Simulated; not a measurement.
Entries from a set of simulations; values are calculated unless marked as measured.

```json
{"subject": "Simulated STM of W(100)-p(2x2)-Gd surface alloy", "lattice_ang": [[6.32, 0.0, 0.0], [0.0, 6.32, 0.0], [0.0, 0.0, 24.164]], "atoms": [["W", 0.0, 0.0, 0.3518], ["W", 0.0, 0.5, 0.3518], ["W", 0.5, 0.0, 0.3518], ["W", 0.5, 0.5, 0.3518], ["W", 0.25, 0.25, 0.4171], ["W", 0.25, 0.75, 0.4171], ["W", 0.75, 0.25, 0.4171], ["W", 0.75, 0.75, 0.4171], ["W", 1.0, 0.0, 0.4809], ["W", 1.0, 0.5, 0.4798], ["W", 0.5, 1.0, 0.4798], ["W", 0.5, 0.5, 0.4818], ["W", 0.2496, 0.2496, 0.5465], ["W", 0.2496, 0.7504, 0.5465], ["W", 0.7504, 0.2496, 0.5465], ["W", 0.7504, 0.7504, 0.5465], ["W", 1.0, 1.0, 0.6029], ["W", 1.0, 0.5, 0.6016], ["W", 0.5, 0.0, 0.6016], ["Gd", 0.5, 0.5, 0.634]], "method": "plane-wave DFT, LDA, built-in PAW; Tersoff-Hamann images (and 1 further level or step)", "program": "unnamed code", "settings_of_one_run": "cutoff 420 eV, 10×10×1 k-mesh, Fermi-Dirac occupations, smearing width 0.05 eV, collinear spin, surface W(100)-p(2x2)-Gd surface alloy, biases (-0.05, -0.4, -1.2, 0.05, 0.4, 1.2) V, heights (2.5, 4) Å, PAW set soft 2, starting moments on Gd, summing to 7 μB", "cost": "4 runs, 20 min in all on 4 threads of AMD EPYC 9R14 (Zen 4), shared host (the runs of this entry)", "notes": "The run is spin-polarised, with a total moment of 7.31 μB a cell (absolute 7.48). The program’s warnings: xc potential rough in thin density. Windows of 0.1 eV or less hold few states of the mesh, so their images are sensitive to sampling. The in-plane cell was held at the value typed in, not relaxed. Spin-orbit coupling is left out, which matters for the bands of elements this heavy.", "results": {"work_function": "3.67 eV", "filled_states_sample_bias_minus_0p05_v_setpoint_the_mean_density_at_2p5_a": "corrugation 0.43 Å, highest 1.1 Å off the nearest upper atom (W)", "filled_states_sample_bias_minus_0p05_v_setpoint_the_mean_density_at_4_a": "corrugation 0.16 Å, highest over W", "filled_states_sample_bias_minus_0p4_v_setpoint_the_mean_density_at_2p5_a": "corrugation 0.30 Å, highest 1.3 Å off the nearest upper atom (Gd)", "filled_states_sample_bias_minus_0p4_v_setpoint_the_mean_density_at_4_a": "corrugation 0.22 Å, highest over Gd", "filled_states_sample_bias_minus_1p2_v_setpoint_the_mean_density_at_2p5_a": "corrugation 0.30 Å, highest 0.8 Å off the nearest upper atom (Gd)", "filled_states_sample_bias_minus_1p2_v_setpoint_the_mean_density_at_4_a": "corrugation 0.23 Å, highest over Gd", "empty_states_sample_bias_plus_0p05_v_setpoint_the_mean_density_at_2p5_a": "corrugation 0.63 Å, highest over W", "empty_states_sample_bias_plus_0p05_v_setpoint_the_mean_density_at_4_a": "corrugation 0.36 Å, highest over W", "empty_states_sample_bias_plus_0p4_v_setpoint_the_mean_density_at_2p5_a": "corrugation 0.85 Å, highest over W", "empty_states_sample_bias_plus_0p4_v_setpoint_the_mean_density_at_4_a": "corrugation 0.37 Å, highest over W", "empty_states_sample_bias_plus_1p2_v_setpoint_the_mean_density_at_2p5_a": "corrugation 0.45 Å, highest over W", "empty_states_sample_bias_plus_1p2_v_setpoint_the_mean_density_at_4_a": "corrugation 0.36 Å, highest over W"}}
```

[Logs are printed without paths, hosts, clocks, repeated set-up lines and the standing remarks that a program may print on its own settings, such as how far it seeks lower states.]

[Hosts, paths, dates, database ids (printed as entryN), source tags and the programs' standing remarks are cut or masked in the printed files.]
